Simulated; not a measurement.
# OsSe2 (1T sheet): how robust is the cRPA U?

What does U in OsSe2 (1T sheet) depend on besides the window?

Program: an electronic-structure code. Level of theory: constrained RPA on PBEsol, plane waves, PAW. Results are calculated unless marked as measured.

## Step 1: The structure

The cell holds 3 atoms: 1 Os and 2 Se. Its edges and angles: a = 3.609 Å, b = 3.609 Å, c = 29.947 Å, α = 90.0°, β = 90.0°, γ = 120.0°. Vacuum lies along c.

The structure was relaxed with PBEsol. The structure was generated from a model, not taken from a measurement. The runs that relaxed it are not among those shown. The program's search for lower electronic states was switched off, so nothing shows that the state found is the lowest. Spin-orbit coupling is left out unless a step names it. The default PAW set here is soft_2. Its files were made with PBE. The Coulomb interaction is cut off across the vacuum.

## Step 2: Base: Os t2g + anion p, bands v8 to c1, 6×6×1 mesh, medium accuracy

Constrained RPA screens the interaction with every transition except those inside the target bands, which a later many-body model would treat itself.

input.yaml reads:

```yaml
crystal:
  lattice:
    - [0.0, 2.55171434, 2.55171434]
    - [2.55171434, -2.55171434, 0.0]
    - [17.28985399, 17.28985399, -17.28985399]
  atoms:
    - { symbol: Os, position: [0.0, 0.0, 0.3184544851] }
    - { symbol: Se, position: [0.3333333333, 0.6666666667, 0.3635272035] }
    - { symbol: Se, position: [0.6666666667, 0.3333333333, 0.2733817666] }
  periodic: [true, true, false]
kpoints:
  mp_grid: { grid: [6, 6, 1] }
hamiltonian:
  xc: pbesol
scf:
  occupations: { method: gaussian, width: 0.08 }
  n_extra_bands: 19
  max_iter: 150
  lower_state_search: "off"
output:
  crpa:
    kmesh: [6, 6, 1]
    target_bands: [v8, c1]
    projections:
      - { species: Os, l: d, shell: 5, orbitals: [dxz, dyz, dxy] }
      - { species: Se, l: p, shell: 4 }
  local_orbitals:
    kmesh: [12, 12, 1]
    orbitals:
      - { species: Os, l: d, shell: 5, orbitals: [dxz, dyz, dxy] }
      - { species: Se, l: p, shell: 4 }
    window: { bands: [v8, c1] }
    seedname: lo
```

Run with:

```sh
$ dft run input.yaml --threads 4 --pin off --max-ram 14745MiB --backend cpu --events-out ev --progress --plain --runs-dir out
```

Numbers of over 12 decimals in the logs are rounded to 6 here.

The log of the run:

```text
scf.n_extra_bands = 19 over 24 filled bands (N_el = 48.0): the run solves 43 bands
Engine: dft, aarch64-unknown-linux-gnu
Pseudopotentials: kind: paw
Pseudopotential: Os, paw, valence charge 16, recommended cutoff 420 eV (normal), Os.paw
Pseudopotential: Se, paw, valence charge 16, recommended cutoff 420 eV (normal), Se.paw
Functional definition: PBEsol
  exchange = pbesol_x
  correlation = pbesol_c
Crystal: 3 atoms, lattice volume = 337.735 Å³
Basis set: ecut = 420 eV, 6533 PW (Γ)
Bands: 43, of which v1, the nominal top of the filled ones, is band 24 counted from 1 (23 counted from 0)
Symmetry: 12 space group operations
Space group: P-3m1 (ITA 164), of the structure as read, at distance tolerance 7.0e-5 Å
k-points: 7 of 36
Non-local potential: Os, projectors of the file, l = 0: 3, l = 1: 2, l = 2: 2, l = 3: 1
Non-local potential: Se, projectors of the file, l = 0: 2, l = 1: 2, l = 2: 3, l = 3: 1
PAW form: soft (Blöchl's): semilocal exchange-correlation on the pseudo side does not see the compensation charge
PAW frozen core: Os, regenerated for the run's functional, and the local potential with it (the file was generated under x = pbe(κ = 0.804, μ = 0.219515), c = pbe(β = 0.066725))
PAW frozen core: Se, regenerated for the run's functional, and the local potential with it (the file was generated under x = pbe(κ = 0.804, μ = 0.219515), c = pbe(β = 0.066725))
PAW one-centre angular grid: Os, 590 points (default); XC on 64 Gauss nodes
PAW one-centre angular grid: Se, 590 points (default); XC on 64 Gauss nodes
Initial density: superposition of atomic densities (neutral atoms: chi_scale 0, normalization atom), corrected by the library's trained network
Initial wavefunctions: pseudopotential atomic-orbital guess
Functional: x = pbesol(κ = 0.804, μ = 0.123457), c = pbesol(β = 0.046)
SCF iter   1: F=—  HF=-22098.978884 eV  |F-HF|=—  |Δ(HF+E_count)|=         —  Δρ=2.81e-3  dr2=2.25e-2  ethr=1.77e-3  ⟨swp⟩=11.0  Hψ=1982  notcnv=0  defer=65
preconditioner: auto → LDOS  [metal: Δε(μ)=0.016 eV  Ē_g=12.964 eV  σ=0.080 eV  W_gap=0.11  n_scr=18 (ndim 8)  ℏωp=9.0 eV  f_vac=0.787  D(μ)=8.87/eV (n_scr^D=74)  β→1.0]
SCF iter   2: F=—  HF=-22098.978281 eV  |F-HF|=—  |Δ(HF+E_count)|=   6.03e-4  Δρ=1.93e-3  dr2=1.54e-2  ethr=4.68e-5  ⟨swp⟩=3.3  Hψ=663  notcnv=0  defer=84
SCF iter   3: F=—  HF=-22098.975462 eV  |F-HF|=—  |Δ(HF+E_count)|=   2.82e-3  Δρ=7.01e-4  dr2=4.51e-3  ethr=3.21e-5  ⟨swp⟩=3.7  Hψ=496  notcnv=0  defer=84
SCF iter   4: F=—  HF=-22098.975229 eV  |F-HF|=—  |Δ(HF+E_count)|=   2.33e-4  Δρ=5.22e-4  dr2=1.30e-3  ethr=9.40e-6  ⟨swp⟩=3.1  Hψ=334  notcnv=0  defer=84
SCF iter   5: F=—  HF=-22098.975023 eV  |F-HF|=—  |Δ(HF+E_count)|=   2.06e-4  Δρ=2.46e-4  dr2=4.13e-4  ethr=2.70e-6  ⟨swp⟩=3.1  Hψ=368  notcnv=0  defer=84
[...]
cRPA screening: q 30/36 (q-point 16)
cRPA screening: q 34/36 (q-point 17)
cRPA screening: q 36/36 (q-point 22)
SCF converged after 9 iterations
Free energy (F): -22098.975047 eV
Harris-Foulkes:  -22098.975047 eV  (|F-HF|=1.82e-8)
Internal energy: -22098.945932 eV  (E = F + TS)
E sigma→0 (E₀):  -22098.960489 eV
Entropy (-TS):   -0.029116 eV (-9.705 meV/atom)
Fermi energy:    -4.852298 eV
--- Per-component energies (eV) ---
  E_band       = -1744.011775
  E_kinetic    = 801.142664
  E_local      = -118711.005380  (includes V_loc(G=0)·N_el)
  E_nonlocal   = -1181.716713
  E_hartree    = 58802.631013
  E_xc         = -470.730883
  E_vxc        = -478.368254  (∫ρ·V_xc dr)
  E_paw        = -12617.326446  (= ΣΔE_a)
  E_vpaw       = 220.643738  (= ΣTr[D̂ρ^β])
  E_aug_tail   = -0.001249  (compensation charges beyond the density's cutoff)
  E_ewald      = 51275.796229
  E_core_change = 2.264834  (= ΣΔE_core)
  E_smearing   = -0.029116  (= −TS)
  E_closure    = 0.000000  (closes the sum)
  Σ components = -22098.975047   (vs F -22098.975047, Δ=0.00e0)
--- Band table (eV; the first three rows and the last of 7) ---
  k-point 0: bands = [... 20 lower, -6.7179, -6.4167, -5.4340, -5.3414, -5.3414, -1.1826, -1.1826, -0.7901, ... 15 higher]
  k-point 1: bands = [... 20 lower, -7.2775, -6.2704, -5.9282, -4.8629, -4.5575, -2.6344, -1.5859, -0.0870, ... 15 higher]
  k-point 2: bands = [... 20 lower, -7.4788, -6.8204, -6.2768, -5.0843, -4.7582, -2.2610, -1.5966, -0.0419, ... 15 higher]
  k-point 6: bands = [... 20 lower, -8.3084, -7.9387, -6.2459, -4.8430, -4.8430, -2.3530, -2.3530, 1.2578, ... 15 higher]
  the weakly bound empty levels are not read free of the cell's end (no_gap_told)
--- cRPA (band scheme, projected local orbitals): target bands 17..25 (1-based), 9 Wannier function(s), 6×6×1 mesh, 50 bands' worth read of 55 solved, ecut_chi 136.0 eV, v(q+G=0) probe_charge, pair densities all_electron ---
  χ-basis size per q: N_G = 1194..1262
  window electrons = 16.0000, filled by tetrahedron_uncorrected; constrained ε̄⁻¹(q = 0, 0) head = 0.611470; min gauge Gram eig = 0.3297
  Kanamori averages over each shell's own Wannier functions (sites counted from 0, functions from 1):
  Each shell's averages of U are screened by what lies outside the whole window alone: parameters of one model of all the shells.
    Site 0, 5D, 3 of 5 d orbitals (Wannier functions 1, 2, 3; wannier90's mr 2, 3, 5):
      screened: U = 3.7437 eV, U' = 2.9345 eV, J = 0.3880 eV
      screened, to within: U = 7.4e-3 eV, U' = 7.4e-3 eV, J = 7.6e-4 eV
      bare: V = 13.4896 eV, V' = 12.3572 eV, J = 0.5518 eV
    Site 1, 4P, 3 of 3 p orbitals (Wannier functions 4, 5, 6; wannier90's mr 1, 2, 3):
      screened: U = 3.6914 eV, U' = 2.7940 eV, J = 0.3042 eV
      screened, to within: U = 8.5e-3 eV, U' = 8.5e-3 eV, J = 1.4e-3 eV
      bare: V = 10.6361 eV, V' = 8.9278 eV, J = 0.5112 eV
    Site 2, 4P, 3 of 3 p orbitals (Wannier functions 7, 8, 9; wannier90's mr 1, 2, 3):
      screened: U = 3.6914 eV, U' = 2.7940 eV, J = 0.3042 eV
      screened, to within: U = 8.5e-3 eV, U' = 8.5e-3 eV, J = 1.4e-3 eV
      bare: V = 10.6361 eV, V' = 8.9278 eV, J = 0.5112 eV
  Hermiticity witness max|P − P†| over intra, direct and exchange elements: 1.24e-14 eV (screened), 8.25e-17 eV (bare)
  Reality witness max|Im| over intra, direct and exchange elements: 3.03e-12 eV (screened), 4.21e-12 eV (bare)
```

Wall time 11 min (4 threads of Arm Neoverse V2, shared host); peak memory 2.1 GiB.

In the SCF lines HF is the Harris–Foulkes energy and dr2 the Hartree energy of the density residual, in eV; the loop may stop once dr2 is under the threshold and the program's other checks hold. Hψ counts applications of the Hamiltonian.

Numbers from this step:

```yaml
u: 3.744 eV
u_prime_inter_orbital: 2.935 eV
j: 0.3880 eV
bare_v: 13.49 eV
bare_j: 0.5518 eV
stated_bound_on_u: 0.007400 eV
u_over_bare_v: 0.2775
electrons_in_the_window: 16
head_of_the_constrained_inverse_dielectric_matrix: 0.6115
least_eigenvalue_of_the_projection_s_overlap: 0.3297
target_functions: 9
bands_in_the_sums: 50
r_m_s_miss_of_the_model_bands: 8.93e-4 eV
width_of_the_target_bands: 7.120 eV
weight_of_the_projected_orbitals_in_the_window: 0.9440
```

On the Os t2g shell, screening brings the on-site interaction from 13.5 eV down to U = 3.74 eV.

## Step 3: Changed: 3×3×1 mesh

Edit input.yaml of step 2 so:

```diff
@@ -21,3 +21,3 @@
   crpa:
-    kmesh: [6, 6, 1]
+    kmesh: [3, 3, 1]
     target_bands: [v8, c1]
@@ -26,8 +26 @@
       - { species: Se, l: p, shell: 4 }
-  local_orbitals:
-    kmesh: [12, 12, 1]
-    orbitals:
-      - { species: Os, l: d, shell: 5, orbitals: [dxz, dyz, dxy] }
-      - { species: Se, l: p, shell: 4 }
-    window: { bands: [v8, c1] }
-    seedname: lo
```

The log of the run:

```text
[...]
Crystal: 3 atoms, lattice volume = 337.735 Å³
Basis set: ecut = 420 eV, 6533 PW (Γ)
Bands: 43, of which v1, the nominal top of the filled ones, is band 24 counted from 1 (23 counted from 0)
[... 1 set-up line as in the run before ...]
[...]
k-points: 7 of 36
[...]
SCF iter   1: F=—  HF=-22098.978884 eV  |F-HF|=—  |Δ(HF+E_count)|=         —  Δρ=2.81e-3  dr2=2.25e-2  ethr=1.77e-3  ⟨swp⟩=11.0  Hψ=1982  notcnv=0  defer=65
[...]
SCF iter   9: F=-22098.975047 eV  HF=-22098.975047 eV  |F-HF|=1.82e-8  |Δ(HF+E_count)|=   1.36e-7  Δρ=2.33e-6  dr2=3.29e-8  ethr=2.08e-10  ⟨swp⟩=21.1  Hψ=2547  notcnv=0
SCF 1 converged in 9 iterations: F = -22098.975047 eV  dr2 = 3.29e-8
[...]
NSCF: frozen V_eff on 3 k-points
[...]
cRPA screening: q 1/9
cRPA screening: q 2/9
cRPA screening: q 6/9 (q-point 5)
cRPA screening: q 8/9 (q-point 6)
SCF converged after 9 iterations
[...]
k-point 6: bands = [... 20 lower, -8.3084, -7.9387, -6.2459, -4.8430, -4.8430, -2.3530, -2.3530, 1.2578, ... 15 higher]
  the weakly bound empty levels are not read free of the cell's end (no_gap_told)
[...]
χ-basis size per q: N_G = 1194..1226
[...]
Site 0, 5D, 3 of 5 d orbitals (Wannier functions 1, 2, 3; wannier90's mr 2, 3, 5):
      screened: U = 3.8830 eV, U' = 3.0622 eV, J = 0.3943 eV
      screened, to within: U = 7.8e-3 eV, U' = 7.8e-3 eV, J = 8.6e-4 eV
      bare: V = 13.6208 eV, V' = 12.4813 eV, J = 0.5556 eV
    Site 1, 4P, 3 of 3 p orbitals (Wannier functions 4, 5, 6; wannier90's mr 1, 2, 3):
      screened: U = 3.7163 eV, U' = 2.8238 eV, J = 0.2993 eV
      screened, to within: U = 8.4e-3 eV, U' = 8.4e-3 eV, J = 1.4e-3 eV
      bare: V = 10.7153 eV, V' = 9.0247 eV, J = 0.5048 eV
    Site 2, 4P, 3 of 3 p orbitals (Wannier functions 7, 8, 9; wannier90's mr 1, 2, 3):
      screened: U = 3.7163 eV, U' = 2.8238 eV, J = 0.2993 eV
      screened, to within: U = 8.4e-3 eV, U' = 8.4e-3 eV, J = 1.4e-3 eV
      bare: V = 10.7153 eV, V' = 9.0247 eV, J = 0.5048 eV
[...]
[key lines of the parts left out:]
Free energy (F): -22098.975047 eV
Fermi energy:    -4.852298 eV
```

The job ended after 85 s (4 threads; peak memory 2 GiB; 5.4 min of CPU time).

This step gave:

```yaml
u: 3.883 eV
u_prime_inter_orbital: 3.062 eV
j: 0.3943 eV
bare_v: 13.62 eV
bare_j: 0.5556 eV
stated_bound_on_u: 0.007743 eV
u_over_bare_v: 0.2851
electrons_in_the_window: 16.00
head_of_the_constrained_inverse_dielectric_matrix: 0.5988
least_eigenvalue_of_the_projection_s_overlap: 0.3297
target_functions: 9
bands_in_the_sums: 50
width_of_the_target_bands: 7.120 eV
weight_of_the_projected_orbitals_in_the_window: 0.9440
```

On the Os t2g shell, screening brings the on-site interaction from 13.6 eV down to U = 3.88 eV.

## Step 4: Changed: sums over states

Edit input.yaml of step 3 so:

```diff
@@ -21,3 +21,3 @@
   crpa:
-    kmesh: [3, 3, 1]
+    kmesh: [6, 6, 1]
     target_bands: [v8, c1]
@@ -26 +26,4 @@
       - { species: Se, l: p, shell: 4 }
+    accuracy: sum_over_states
+    n_empty_bands: 24
+    ecut_chi: 136
```

The log of the run:

```text
[...]
Crystal: 3 atoms, lattice volume = 337.735 Å³
Basis set: ecut = 420 eV, 6533 PW (Γ)
Bands: 43, of which v1, the nominal top of the filled ones, is band 24 counted from 1 (23 counted from 0)
[... 1 set-up line as in the run before ...]
[...]
k-points: 7 of 36
[...]
screened: U = 3.9822 eV, U' = 3.0407 eV, J = 0.4435 eV
      bare: V = 13.4896 eV, V' = 12.3572 eV, J = 0.5518 eV
    Site 1, 4P, 3 of 3 p orbitals (Wannier functions 4, 5, 6; wannier90's mr 1, 2, 3):
      screened: U = 4.0756 eV, U' = 2.9328 eV, J = 0.3842 eV
      bare: V = 10.6361 eV, V' = 8.9278 eV, J = 0.5112 eV
    Site 2, 4P, 3 of 3 p orbitals (Wannier functions 7, 8, 9; wannier90's mr 1, 2, 3):
      screened: U = 4.0756 eV, U' = 2.9328 eV, J = 0.3842 eV
      bare: V = 10.6361 eV, V' = 8.9278 eV, J = 0.5112 eV
[...]
[key lines of the parts left out:]
SCF converged after 9 iterations
Free energy (F): -22098.975047 eV
Fermi energy:    -4.852298 eV
```

Elapsed: 44 s, on 4 threads; peak memory 1 GiB.

This variant gives U = 3.98 eV against 3.74 eV. It is a finite sum over empty states with no bound on its error and stays out of the table below.

## Step 5: Changed: smooth pair densities

Edit input.yaml of step 4 so:

```diff
@@ -26,4 +26,2 @@
       - { species: Se, l: p, shell: 4 }
-    accuracy: sum_over_states
-    n_empty_bands: 24
-    ecut_chi: 136
+    pair_densities: pseudo
```

The log of the run:

```text
[...]
Crystal: 3 atoms, lattice volume = 337.735 Å³
Basis set: ecut = 420 eV, 6533 PW (Γ)
Bands: 43, of which v1, the nominal top of the filled ones, is band 24 counted from 1 (23 counted from 0)
[... 1 set-up line as in the run before ...]
[...]
k-points: 7 of 36
[...]
screened, sum over states alone: U = 4.0748 eV, U' = 2.9201 eV, J = 0.3871 eV
      bare: V = 10.6361 eV, V' = 8.9278 eV, J = 0.5112 eV
    Site 2, 4P, 3 of 3 p orbitals (Wannier functions 7, 8, 9; wannier90's mr 1, 2, 3):
      screened: U = 3.7017 eV, U' = 2.7947 eV, J = 0.3079 eV
      screened, to within: U = 6.4e-3 eV, U' = 6.4e-3 eV, J = 9.6e-4 eV
      screened, sum over states alone: U = 4.0748 eV, U' = 2.9201 eV, J = 0.3871 eV
      bare: V = 10.6361 eV, V' = 8.9278 eV, J = 0.5112 eV
[...]
[key lines of the parts left out:]
SCF converged after 9 iterations
Free energy (F): -22098.975047 eV
Fermi energy:    -4.852298 eV
```

Run time: 9.2 min. Hardware: 4 threads; peak memory 2 GiB; 36 min of CPU time.

This step gave:

| Item | Value |
| --- | --- |
| U | 3.765 eV |
| U prime (inter-orbital) | 2.931 eV |
| J | 0.3996 eV |
| bare V | 13.49 eV |
| bare J | 0.5518 eV |
| stated bound on U | 0.002966 eV |
| U over bare V | 0.2791 |
| electrons in the window | 16 |
| head of the constrained inverse dielectric matrix | 0.6117 |
| least eigenvalue of the projection's overlap | 0.3297 |
| target functions | 9 |
| bands in the sums | 50 |
| width of the target bands | 7.120 eV |
| weight of the projected orbitals in the window | 0.9440 |

On the Os t2g shell, screening brings the on-site interaction from 13.5 eV down to U = 3.76 eV.

## Step 6: Changed: a keyword of another program

Edit input.yaml of step 5 so:

```diff
@@ -26,2 +26,2 @@
       - { species: Se, l: p, shell: 4 }
-    pair_densities: pseudo
+    NCRPA_BANDS: 1
```

The log of the run:

```text
Error: YAML parse error: error: line 27 column 5: unknown field `NCRPA_BANDS`, expected one of accuracy, bounded_pairs, pair_densities, n_empty_bands, n_guard_bands, ecut_chi, kmesh, target_bands, projections
  --> <input>:27:5
   |
25 |       - { species: Os, l: d, shell: 5, orbitals: [dxz, dyz, dxy] }
26 |       - { species: Se, l: p, shell: 4 }
27 |     NCRPA_BANDS: 1
   |     ^ unknown field `NCRPA_BANDS`, expected one of accuracy, bounded_pairs, pair_densities, n_empty_bands, n_guard_bands, ecut_chi, kmesh, target_bands, projections
```

Elapsed: 0.02 s, on 4 threads; peak memory 0.023 GiB.

The input was rejected at the start.

The program's message: “Error: YAML parse error: error: line 27 column 5: unknown field `NCRPA_BANDS`, expected one of accuracy, bounded_pairs, pair_densities, n_empty_bands, n_guard_bands, ecut_chi, kmesh, target_bands, pro …”

The fault put into this input: a keyword of another program.

## Step 7: Changed: strain +1.5%

The cell differs from the one that the last finished run ended in (a 3.609 → 3.663 Å, b 3.609 → 3.663 Å).

Edit input.yaml of step 6 so:

```diff
@@ -2,4 +2,4 @@
   lattice:
-    - [0.0, 2.55171434, 2.55171434]
-    - [2.55171434, -2.55171434, 0.0]
+    - [0.0, 2.5899900551, 2.5899900551]
+    - [2.5899900551, -2.5899900551, 0.0]
     - [17.28985399, 17.28985399, -17.28985399]
@@ -26,2 +26,8 @@
       - { species: Se, l: p, shell: 4 }
-    NCRPA_BANDS: 1
+  local_orbitals:
+    kmesh: [12, 12, 1]
+    orbitals:
+      - { species: Os, l: d, shell: 5, orbitals: [dxz, dyz, dxy] }
+      - { species: Se, l: p, shell: 4 }
+    window: { bands: [v8, c1] }
+    seedname: lo
```

The log of the run:

```text
[...]
Crystal: 3 atoms, lattice volume = 347.944 Å³
Basis set: ecut = 420 eV, 6749 PW (Γ)
Bands: 43, of which v1, the nominal top of the filled ones, is band 24 counted from 1 (23 counted from 0)
[... 1 set-up line as in the run before ...]
[...]
k-points: 7 of 36
[...]
screened: U = 3.6555 eV, U' = 2.7583 eV, J = 0.2995 eV
      screened, to within: U = 8.2e-3 eV, U' = 8.2e-3 eV, J = 1.3e-3 eV
      bare: V = 10.5895 eV, V' = 8.8706 eV, J = 0.5030 eV
    Site 2, 4P, 3 of 3 p orbitals (Wannier functions 7, 8, 9; wannier90's mr 1, 2, 3):
      screened: U = 3.6555 eV, U' = 2.7583 eV, J = 0.2995 eV
      screened, to within: U = 8.2e-3 eV, U' = 8.2e-3 eV, J = 1.3e-3 eV
      bare: V = 10.5895 eV, V' = 8.8706 eV, J = 0.5030 eV
[...]
[key lines of the parts left out:]
SCF converged after 9 iterations
Free energy (F): -22098.946617 eV
Fermi energy:    -4.938009 eV
```

The job ended after 9.8 min (4 threads; peak memory 2.1 GiB; 38 min of CPU time).

This step gave:

```yaml
u: 3.709 eV
u_prime_inter_orbital: 2.900 eV
j: 0.3880 eV
bare_v: 13.49 eV
bare_j: 0.5520 eV
stated_bound_on_u: 0.007185 eV
u_over_bare_v: 0.2749
electrons_in_the_window: 16.00
head_of_the_constrained_inverse_dielectric_matrix: 0.6101
least_eigenvalue_of_the_projection_s_overlap: 0.3349
target_functions: 9
bands_in_the_sums: 50
r_m_s_miss_of_the_model_bands: 7.55e-4 eV
width_of_the_target_bands: 6.872 eV
weight_of_the_projected_orbitals_in_the_window: 0.9444
```

On the Os t2g shell, screening brings the on-site interaction from 13.5 eV down to U = 3.71 eV.

## Step 8: Side by side

Times are wall times on 4 threads of Arm Neoverse V2, shared host, good to a factor of about two.

```csv
run,bare V (eV),U (eV),J (eV),bound on U (eV),width (eV),time
target window,13.49,3.744,0.388,0.0074,7.12,11 min
3×3×1 mesh,13.62,3.883,0.394,0.0077,7.12,85 s
smooth pair densities,13.49,3.765,0.400,0.0030,7.12,9.2 min
strain +1.5%,13.49,3.709,0.388,0.0072,6.87,9.8 min
```

## Step 9: What came out

- target window: U 3.74 eV, J 0.39 eV
- 3×3×1 mesh: U 3.88 eV, J 0.39 eV
- smooth pair densities: U 3.76 eV, J 0.40 eV
- strain +1.5%: U 3.71 eV, J 0.39 eV

**Reading.** 3×3×1 mesh moves U by +0.14 eV at 0.13 times the time. Smooth pair densities moves U by +0.02 eV. Strain +1.5% moves U by −0.03 eV. The printed bound covers the solver alone, not the mesh, and no denser mesh than the base was run. The parent state is non-magnetic and the interaction static (zero frequency); U depends on the window and the orbitals, so it belongs to this model alone. Spin-orbit coupling, which is strong for atoms this heavy, is left out. A window that holds the anion p bands defines a model with explicit ligands; its U belongs to that model and is not the U of DFT+U.

[Paths, hosts, dates, memory and timing lines, banners, echoed tables and standing remarks are left out of the program output.]

[Logs are printed without paths, hosts, clocks, repeated set-up lines and the standing remarks that a program may print on its own settings, such as how far it seeks lower states.]

[Runs of the session that timed out or met a known fault of the program may be left out.]

[Hosts, paths, dates, database ids (printed as entryN), source tags and the programs' standing remarks are cut or masked in the printed files.]
